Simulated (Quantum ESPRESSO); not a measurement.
# PbF2 (Fluorocronite): modes at Γ and the response to a field, part 3 of 4

Which modes does PbF2 (Fluorocronite) have at the zone centre?

Quantum ESPRESSO 7.5; DFT LDA, scalar-relativistic, plane waves, PseudoDojo norm-conserving pseudopotentials.

So far. Step 6 (Zone-centre analysis): The rule moves no optical mode by more than 0.1 cm⁻¹. Step 7 (The LO-TO splitting (1 0 0)): The field moves one mode, from 131 to 334 cm⁻¹; the others stay.

The database entry behind the starting cell differs from later determinations by our own check (0.1 to 0.3 % short, probably kX units), so it need not match the best structure at ambient conditions.

### Step 9. Linear response at Γ, volume × 0.94

It starts from a fresh copy of the ground state of step 8.

Input file ph.in:

```
phonons
&INPUTPH
  prefix = 'x'
  outdir = './tmp'
  fildyn = 's.dyn'
  tr2_ph = 1.0d-18
  epsil  = .true.
/
0.000000000000 0.000000000000 0.000000000000
```

Command:

```console
$ OMP_NUM_THREADS=1 mpirun -n 4 ph.x -nk 4 -in ph.in > ph.out
```

Output:

```text
[banners, grids, parts of the stress and lines that vanish by symmetry left out]
[banner, memory and clock lines left out]
Program PHONON v.7.5

     ./tmp/x.save/

     IMPORTANT: XC functional enforced from input :
     Exchange-correlation= PW
                           (   1   4   0   0   0   0   0)
     Any further DFT definition will be discarded
     Please, verify this is what you really want

     G-vector sticks info

     Reading collected, re-writing distributed wavefunctions in ./tmp/

     Number and degeneracy of irreps per q-point
       N         xq(1)         xq(2)         xq(3)   N irreps
       1   0.000000000   0.000000000   0.000000000       3
        3   3   3

     Calculation of q =    0.0000000   0.0000000   0.0000000

     phonons

     bravais-lattice index     =            2
     lattice parameter (alat)  =      10.7573  a.u.
     unit-cell volume          =     311.2042 (a.u.)^3
     number of atoms/cell      =            3
     number of atomic types    =            2
     kinetic-energy cut-off    =      92.0000  Ry
     charge density cut-off    =     368.0000  Ry
     convergence threshold     =      1.0E-18
     beta                      =       0.7000
     number of iterations used =            4
     Exchange-correlation= PW
                           (   1   4   0   0   0   0   0)

     celldm(1)=   10.75726  celldm(2)=    0.00000  celldm(3)=    0.00000
     celldm(4)=    0.00000  celldm(5)=    0.00000  celldm(6)=    0.00000

     crystal axes: (cart. coord. in units of alat)
               a(1) = ( -0.5000  0.0000  0.5000 )
               a(2) = (  0.0000  0.5000  0.5000 )
               a(3) = ( -0.5000  0.5000  0.0000 )

     reciprocal axes: (cart. coord. in units 2 pi/alat)
               b(1) = ( -1.0000 -1.0000  1.0000 )
               b(2) = (  1.0000  1.0000  1.0000 )
               b(3) = ( -1.0000  1.0000 -1.0000 )

     Atoms inside the unit cell:

     Cartesian axes

     site n.  atom      mass           positions (alat units)
        1  Pb    207.2000   tau(    1) = (    0.00000    0.00000    0.00000  )
        2  F      18.9984   tau(    2) = (   -0.75000    0.75000    0.75000  )
        3  F      18.9984   tau(    3) = (   -0.25000    0.25000    0.25000  )

     Computing dynamical matrix for
                    q = (   0.0000000   0.0000000   0.0000000 )

     49 Sym.Ops. (with q -> -q+G )

     G cutoff = 1078.6777  (  37117 G-vectors)     FFT grid: ( 48, 48, 48)
     number of k points=    29
                       cart. coord. in units 2pi/alat
        k(    1) = (   0.0000000   0.0000000   0.0000000), wk =   0.0039062
        k(    2) = (  -0.1250000   0.1250000  -0.1250000), wk =   0.0312500
        k(    3) = (  -0.2500000   0.2500000  -0.2500000), wk =   0.0312500
        [... further k-points left out ...]

     PseudoPot. # 1 for Pb read from file:
     ./pseudo/Pb.upf
     Pseudo is Norm-conserving + core correction, Zval = 14.0
     Using radial grid of 1638 points,  6 beta functions with:
                l(1) =   0
                l(2) =   0
                l(3) =   1
                l(4) =   1
                l(5) =   2
                l(6) =   2

     PseudoPot. # 2 for F  read from file:
     ./pseudo/F.upf
     Pseudo is Norm-conserving + core correction, Zval =  7.0
     Using radial grid of  824 points,  5 beta functions with:
                l(1) =   0
                l(2) =   0
                l(3) =   1
                l(4) =   1
                l(5) =   2

     Mode symmetry, O_h (m-3m)  point group:

     Electric field:
     Dielectric constant
     Born effective charges as d Force / d E

     Atomic displacements:
     There are    3 irreducible representations

     Representation     1      3 modes -  To be done

     Representation     2      3 modes -  To be done

     Representation     3      3 modes -  To be done

     Alpha used in Ewald sum =   2.8000

     Electric Fields Calculation

      iter #   1   av.it.:   7.3
      thresh= 1.000E-02 alpha_mix =  0.700 |ddv_scf|^2 =  1.096E-07

      iter #   2   av.it.:  13.9
      thresh= 3.310E-05 alpha_mix =  0.700 |ddv_scf|^2 =  6.240E-08

      iter #   3   av.it.:  13.1
      thresh= 2.498E-05 alpha_mix =  0.700 |ddv_scf|^2 =  7.395E-11

      iter #   4   av.it.:  13.9
      thresh= 8.599E-07 alpha_mix =  0.700 |ddv_scf|^2 =  5.554E-13

      iter #   5   av.it.:  13.8
      thresh= 7.453E-08 alpha_mix =  0.700 |ddv_scf|^2 =  2.764E-14

      iter #   6   av.it.:  13.5
      thresh= 1.662E-08 alpha_mix =  0.700 |ddv_scf|^2 =  7.003E-17

      iter #   7   av.it.:  14.0
      thresh= 8.368E-10 alpha_mix =  0.700 |ddv_scf|^2 =  1.718E-18

      iter #   8   av.it.:  14.2
      thresh= 1.311E-10 alpha_mix =  0.700 |ddv_scf|^2 =  9.714E-21

     End of electric fields calculation

          Dielectric constant in cartesian axis

          (       3.514476233       0.000000000       0.000000000 )
          (       0.000000000       3.514476233      -0.000000000 )
          (       0.000000000      -0.000000000       3.514476233 )

          Effective charges (d Force / dE) in cartesian axis without acoustic sum rule applied (asr)

           atom    1  Pb    Mean Z*:        3.28397
      Ex  (        3.28397       -0.00000       -0.00000 )
      Ey  (       -0.00000        3.28397        0.00000 )
      Ez  (       -0.00000        0.00000        3.28397 )
           atom    2  F     Mean Z*:       -1.64186
      Ex  (       -1.64186        0.00000        0.00000 )
      Ey  (        0.00000       -1.64186       -0.00000 )
      Ez  (        0.00000        0.00000       -1.64186 )
           atom    3  F     Mean Z*:       -1.64186
      Ex  (       -1.64186        0.00000        0.00000 )
      Ey  (        0.00000       -1.64186        0.00000 )
      Ez  (        0.00000       -0.00000       -1.64186 )

          Effective charges Sum: Mean:        0.00025
              0.00025        0.00000        0.00000
              0.00000        0.00025        0.00000
              0.00000        0.00000        0.00025

          Effective charges (d Force / dE) in cartesian axis with asr applied:
           atom    1  Pb    Mean Z*:        3.28389
      E*x (        3.28389       -0.00000       -0.00000 )
      E*y (       -0.00000        3.28389        0.00000 )
      E*z (       -0.00000        0.00000        3.28389 )
           atom    2  F     Mean Z*:       -1.64195
      E*x (       -1.64195        0.00000        0.00000 )
      E*y (        0.00000       -1.64195       -0.00000 )
      E*z (        0.00000       -0.00000       -1.64195 )
           atom    3  F     Mean Z*:       -1.64195
      E*x (       -1.64195        0.00000        0.00000 )
      E*y (        0.00000       -1.64195        0.00000 )
      E*z (        0.00000       -0.00000       -1.64195 )

     Representation #   1 modes #   1   2   3

     Self-consistent Calculation

      iter #   1   av.it.:   7.9
      thresh= 1.000E-02 alpha_mix =  0.700 |ddv_scf|^2 =  6.781E-07

      iter #   2   av.it.:  13.8
      thresh= 8.235E-05 alpha_mix =  0.700 |ddv_scf|^2 =  8.753E-09

      iter #   3   av.it.:  13.9
      thresh= 9.356E-06 alpha_mix =  0.700 |ddv_scf|^2 =  2.929E-11

      iter #   4   av.it.:  14.3
      thresh= 5.412E-07 alpha_mix =  0.700 |ddv_scf|^2 =  1.124E-13

      iter #   5   av.it.:  14.2
      thresh= 3.353E-08 alpha_mix =  0.700 |ddv_scf|^2 =  6.516E-16

      iter #   6   av.it.:  14.2
      thresh= 2.553E-09 alpha_mix =  0.700 |ddv_scf|^2 =  9.639E-18

[...]
End of self-consistent calculation

     Convergence has been achieved

     Representation #   2 modes #   4   5   6

     Self-consistent Calculation

[...]
End of self-consistent calculation

     Convergence has been achieved

     Representation #   3 modes #   7   8   9

     Self-consistent Calculation

      iter #   1   av.it.:   8.4
      thresh= 1.000E-02 alpha_mix =  0.700 |ddv_scf|^2 =  1.668E-06

      iter #   2   av.it.:  14.3
      thresh= 1.292E-04 alpha_mix =  0.700 |ddv_scf|^2 =  9.751E-07

      iter #   3   av.it.:  13.5
      thresh= 9.875E-05 alpha_mix =  0.700 |ddv_scf|^2 =  5.438E-10

      iter #   4   av.it.:  13.7
      thresh= 2.332E-06 alpha_mix =  0.700 |ddv_scf|^2 =  7.413E-12

      iter #   5   av.it.:  13.7
      thresh= 2.723E-07 alpha_mix =  0.700 |ddv_scf|^2 =  5.351E-14

      iter #   6   av.it.:  14.0
      thresh= 2.313E-08 alpha_mix =  0.700 |ddv_scf|^2 =  2.639E-16

      iter #   7   av.it.:  13.6
      thresh= 1.625E-09 alpha_mix =  0.700 |ddv_scf|^2 =  9.505E-19

     End of self-consistent calculation

     Convergence has been achieved

     Number of q in the star =    1
     List of q in the star:
          1   0.000000000   0.000000000   0.000000000

          Dielectric constant in cartesian axis

          (       3.514476233       0.000000000       0.000000000 )
          (       0.000000000       3.514476233      -0.000000000 )
          (       0.000000000      -0.000000000       3.514476233 )

          Effective charges (d Force / dE) in cartesian axis without acoustic sum rule applied (asr)

           atom    1  Pb    Mean Z*:        3.28397
      Ex  (        3.28397       -0.00000       -0.00000 )
      Ey  (       -0.00000        3.28397        0.00000 )
      Ez  (       -0.00000        0.00000        3.28397 )
           atom    2  F     Mean Z*:       -1.64186
      Ex  (       -1.64186        0.00000        0.00000 )
      Ey  (        0.00000       -1.64186       -0.00000 )
      Ez  (        0.00000        0.00000       -1.64186 )
           atom    3  F     Mean Z*:       -1.64186
      Ex  (       -1.64186        0.00000        0.00000 )
      Ey  (        0.00000       -1.64186        0.00000 )
      Ez  (        0.00000       -0.00000       -1.64186 )

          Effective charges Sum: Mean:        0.00025
              0.00025        0.00000        0.00000
              0.00000        0.00025        0.00000
              0.00000        0.00000        0.00025

          Effective charges (d Force / dE) in cartesian axis with asr applied:
           atom    1  Pb    Mean Z*:        3.28389
      E*x (        3.28389       -0.00000       -0.00000 )
      E*y (       -0.00000        3.28389        0.00000 )
      E*z (       -0.00000        0.00000        3.28389 )
           atom    2  F     Mean Z*:       -1.64195
      E*x (       -1.64195        0.00000        0.00000 )
      E*y (        0.00000       -1.64195       -0.00000 )
      E*z (        0.00000       -0.00000       -1.64195 )
           atom    3  F     Mean Z*:       -1.64195
      E*x (       -1.64195        0.00000        0.00000 )
      E*y (        0.00000       -1.64195        0.00000 )
      E*z (        0.00000       -0.00000       -1.64195 )

     Diagonalizing the dynamical matrix

     q = (    0.000000000   0.000000000   0.000000000 )

 **************************************************************************
     freq (    1) =       0.019902 [THz] =       0.663849 [cm-1]
     freq (    2) =       0.019902 [THz] =       0.663849 [cm-1]
     freq (    3) =       0.019902 [THz] =       0.663849 [cm-1]
     freq (    4) =       5.010253 [THz] =     167.124055 [cm-1]
     freq (    5) =       5.010253 [THz] =     167.124055 [cm-1]
     freq (    6) =       5.010253 [THz] =     167.124055 [cm-1]
     freq (    7) =       8.744313 [THz] =     291.678877 [cm-1]
     freq (    8) =       8.744313 [THz] =     291.678877 [cm-1]
     freq (    9) =       8.744313 [THz] =     291.678877 [cm-1]
 **************************************************************************

     Mode symmetry, O_h (m-3m)  point group:

     freq (   1-   3) =          0.7  [cm-1]   --> T_1u G_15  G_4- I
     freq (   4-   6) =        167.1  [cm-1]   --> T_1u G_15  G_4- I
     freq (   7-   9) =        291.7  [cm-1]   --> T_2g G_25' G_5+ R
```

Run time: 4.6 min. Hardware: 4 MPI ranks of Arm Neoverse V2, shared host.

This step gave:

```
miss of the charge sum rule                                       : 2.50e-4 e
largest acoustic frequency at the zone centre before the sum rule : 0.66 cm⁻¹
highest optical zone-centre mode (no LO-TO term)                  : 291.7 cm⁻¹
lowest optical zone-centre mode                                   : 167.1 cm⁻¹
mean high-frequency dielectric constant                           : 3.514
largest Born charge in size (third of the trace)                  : 3.284 e
```

Born charge (rows field, columns displacement), before the sum rule (e), principal values of the symmetric part by kind of site:

| atom | atoms with these values | low | middle | high | mean |
| --- | --- | --- | --- | --- | --- |
| Pb1 | 1 | 3.28 | 3.28 | 3.28 | 3.28 |
| F2 | 2 | -1.64 | -1.64 | -1.64 | -1.64 |

In full for Pb1:

```
3.28 0.00 0.00
0.00 3.28 0.00
0.00 0.00 3.28
```

High-frequency dielectric tensor:

```
3.51 0.00 0.00
0.00 3.51 0.00
0.00 0.00 3.51
```

The highest optical mode without the LO-TO term lies at 291.7 cm⁻¹, and the lowest at 167.1 cm⁻¹.

### Step 10. Self-consistent run for the response, volume × 0.97

Input file scf.in:

```
&CONTROL
  calculation = 'scf'
  prefix      = 'x'
  outdir      = './tmp'
  pseudo_dir  = './pseudo'
  tprnfor     = .true.
  tstress     = .true.
/
&SYSTEM
  ibrav       = 2
  celldm(1)   = 10.87050618
  nat         = 3
  ntyp        = 2
  ecutwfc     = 92.0
  occupations = 'fixed'
  nbnd        = 16
/
&ELECTRONS
  conv_thr         = 1.0d-12
  mixing_beta      = 0.7
  electron_maxstep = 100
/
ATOMIC_SPECIES
 Pb    207.2000  Pb.upf
 F      18.9984  F.upf
ATOMIC_POSITIONS crystal
 Pb     0.000000000   0.000000000   0.000000000
 F      0.750000000   0.750000000   0.750000000
 F      0.250000000   0.250000000   0.250000000
K_POINTS automatic
 8 8 8 0 0 0
```

Command:

```console
$ OMP_NUM_THREADS=1 mpirun -n 4 pw.x -nk 4 -in scf.in > scf.out
```

Output:

```text
[banners, grids, parts of the stress and lines that vanish by symmetry left out]
[banner, memory and clock lines left out]
Program PWSCF v.7.5

[...]
kinetic-energy cutoff     =      92.0000  Ry
     charge density cutoff     =     368.0000  Ry
     scf convergence threshold =      1.0E-12
[...]
Exchange-correlation= SLA  PW   NOGX NOGC
                           (   1   4   0   0   0   0   0)
[...]
48 Sym. Ops., with inversion, found
[...]
number of k points=    29
[...]
End of self-consistent calculation
[...]
highest occupied, lowest unoccupied level (ev):     6.3001   10.5391
!    total energy              =    -239.00053563 Ry
[...]
convergence has been achieved in  13 iterations
[...]
atom    1 type  1   force =     0.00000000    0.00000000    0.00000000
     atom    2 type  2   force =     0.00000000    0.00000000   -0.00000000
     atom    3 type  2   force =    -0.00000000   -0.00000000    0.00000000
     Total force =     0.000000     Total SCF correction =     0.000000
[...]
total   stress  (Ry/bohr**3)                   (kbar)     P=       28.80
[...]
XML data file, charge density, pseudopotentials, collected wavefunctions
```

The job ended after 11 s (4 MPI ranks).

Read from the output:

| Quantity | Value |
| --- | --- |
| volume per atom | 15.86 Å³ |
| pressure | 2.880 GPa |
| gap on the k-mesh | 4.239 eV |

### Step 11. Zone-centre response, volume × 0.97

It starts from a fresh copy of the ground state of step 10.

ph.in is that of step 9.

Command:

```console
$ OMP_NUM_THREADS=1 mpirun -n 4 ph.x -nk 4 -in ph.in > ph.out
```

Output:

```text
[banners, grids, parts of the stress and lines that vanish by symmetry left out]
[banner, memory and clock lines left out]
Program PHONON v.7.5

[...]
Exchange-correlation= PW
                           (   1   4   0   0   0   0   0)
[...]
kinetic-energy cut-off    =      92.0000  Ry
     charge density cut-off    =     368.0000  Ry
     convergence threshold     =      1.0E-18
[...]
Exchange-correlation= PW
                           (   1   4   0   0   0   0   0)
[...]
q = (   0.0000000   0.0000000   0.0000000 )
     49 Sym.Ops. (with q -> -q+G )
     G cutoff = 1101.5079  (  38421 G-vectors)     FFT grid: ( 48, 48, 48)
     number of k points=    29
[...]
Mode symmetry, O_h (m-3m)  point group:
[...]
Dielectric constant
[...]
End of electric fields calculation
          Dielectric constant in cartesian axis
          (       3.477913066       0.000000000      -0.000000000 )
[...]
Effective charges Sum: Mean:        0.00025
[...]
Effective charges (d Force / dE) in cartesian axis with asr applied:
           atom    1  Pb    Mean Z*:        3.25392
[...]
atom    2  F     Mean Z*:       -1.62696
[...]
atom    3  F     Mean Z*:       -1.62696
[...]
q = (    0.000000000   0.000000000   0.000000000 )
[...]
freq (    1) =       0.012233 [THz] =       0.408050 [cm-1]
     freq (    2) =       0.012233 [THz] =       0.408050 [cm-1]
     freq (    3) =       0.012233 [THz] =       0.408050 [cm-1]
     freq (    4) =       4.472508 [THz] =     149.186795 [cm-1]
     freq (    5) =       4.472508 [THz] =     149.186795 [cm-1]
     freq (    6) =       4.472508 [THz] =     149.186795 [cm-1]
     freq (    7) =       8.282333 [THz] =     276.268898 [cm-1]
     freq (    8) =       8.282333 [THz] =     276.268898 [cm-1]
     freq (    9) =       8.282333 [THz] =     276.268898 [cm-1]
[...]
Mode symmetry, O_h (m-3m)  point group:
     freq (   1-   3) =          0.4  [cm-1]   --> T_1u G_15  G_4- I
     freq (   4-   6) =        149.2  [cm-1]   --> T_1u G_15  G_4- I
     freq (   7-   9) =        276.3  [cm-1]   --> T_2g G_25' G_5+ R
```

The job ended after 4.7 min (4 MPI ranks).

This step gave:

* largest acoustic frequency at the zone centre before the sum rule: 0.41 cm⁻¹
* highest optical zone-centre mode (no LO-TO term): 276.3 cm⁻¹
* lowest optical zone-centre mode: 149.2 cm⁻¹
* mean high-frequency dielectric constant: 3.478
* largest Born charge in size (third of the trace): 3.254 e

Born charge (rows field, columns displacement), before the sum rule (e), principal values of the symmetric part by kind of site:

| atom | atoms with these values | low | middle | high | mean |
| --- | --- | --- | --- | --- | --- |
| Pb1 | 1 | 3.25 | 3.25 | 3.25 | 3.25 |
| F2 | 2 | -1.63 | -1.63 | -1.63 | -1.63 |

In full for Pb1:

```
3.25 0.00 0.00
0.00 3.25 0.00
0.00 0.00 3.25
```

The highest optical mode without the LO-TO term lies at 276.3 cm⁻¹, -15.4 from the run before, and the lowest at 149.2 cm⁻¹.

### Step 12. Self-consistent run for the response, volume × 1.03

Changes to scf.in since step 10:

```diff
@@ -10,3 +10,3 @@
   ibrav       = 2
-  celldm(1)   = 10.87050618
+  celldm(1)   = 11.09017155
   nat         = 3
```

Command:

```console
$ OMP_NUM_THREADS=1 mpirun -n 4 pw.x -nk 4 -in scf.in > scf.out
```

Output:

```text
[banners, grids, parts of the stress and lines that vanish by symmetry left out]
[banner, memory and clock lines left out]
Program PWSCF v.7.5

[...]
kinetic-energy cutoff     =      92.0000  Ry
     charge density cutoff     =     368.0000  Ry
     scf convergence threshold =      1.0E-12
[...]
Exchange-correlation= SLA  PW   NOGX NOGC
                           (   1   4   0   0   0   0   0)
[...]
48 Sym. Ops., with inversion, found
[...]
number of k points=    29
[...]
End of self-consistent calculation
[...]
highest occupied, lowest unoccupied level (ev):     5.2777    9.5401
!    total energy              =    -239.00064631 Ry
[...]
convergence has been achieved in  13 iterations
[...]
atom    1 type  1   force =     0.00000000    0.00000000    0.00000000
     atom    2 type  2   force =     0.00000000    0.00000000    0.00000000
     atom    3 type  2   force =     0.00000000    0.00000000    0.00000000
     Total force =     0.000000     Total SCF correction =     0.000000
[...]
total   stress  (Ry/bohr**3)                   (kbar)     P=      -24.26
[...]
XML data file, charge density, pseudopotentials, collected wavefunctions
```

Elapsed: 11 s, on 4 MPI ranks.

Read from the output:

```
volume per atom   : 16.84 Å³
pressure          : -2.426 GPa
gap on the k-mesh : 4.262 eV
```

(Part 3 of 4 ends here.)

[Host names and launcher messages were left out of these logs when they were recorded.]

[Logs are printed without paths, hosts, clocks, repeated set-up lines and the standing remarks that a program may print on its own settings, such as how far it seeks lower states.]

[Hosts, paths, dates, database ids (printed as entryN), source tags and the programs' standing remarks are cut or masked in the printed files.]
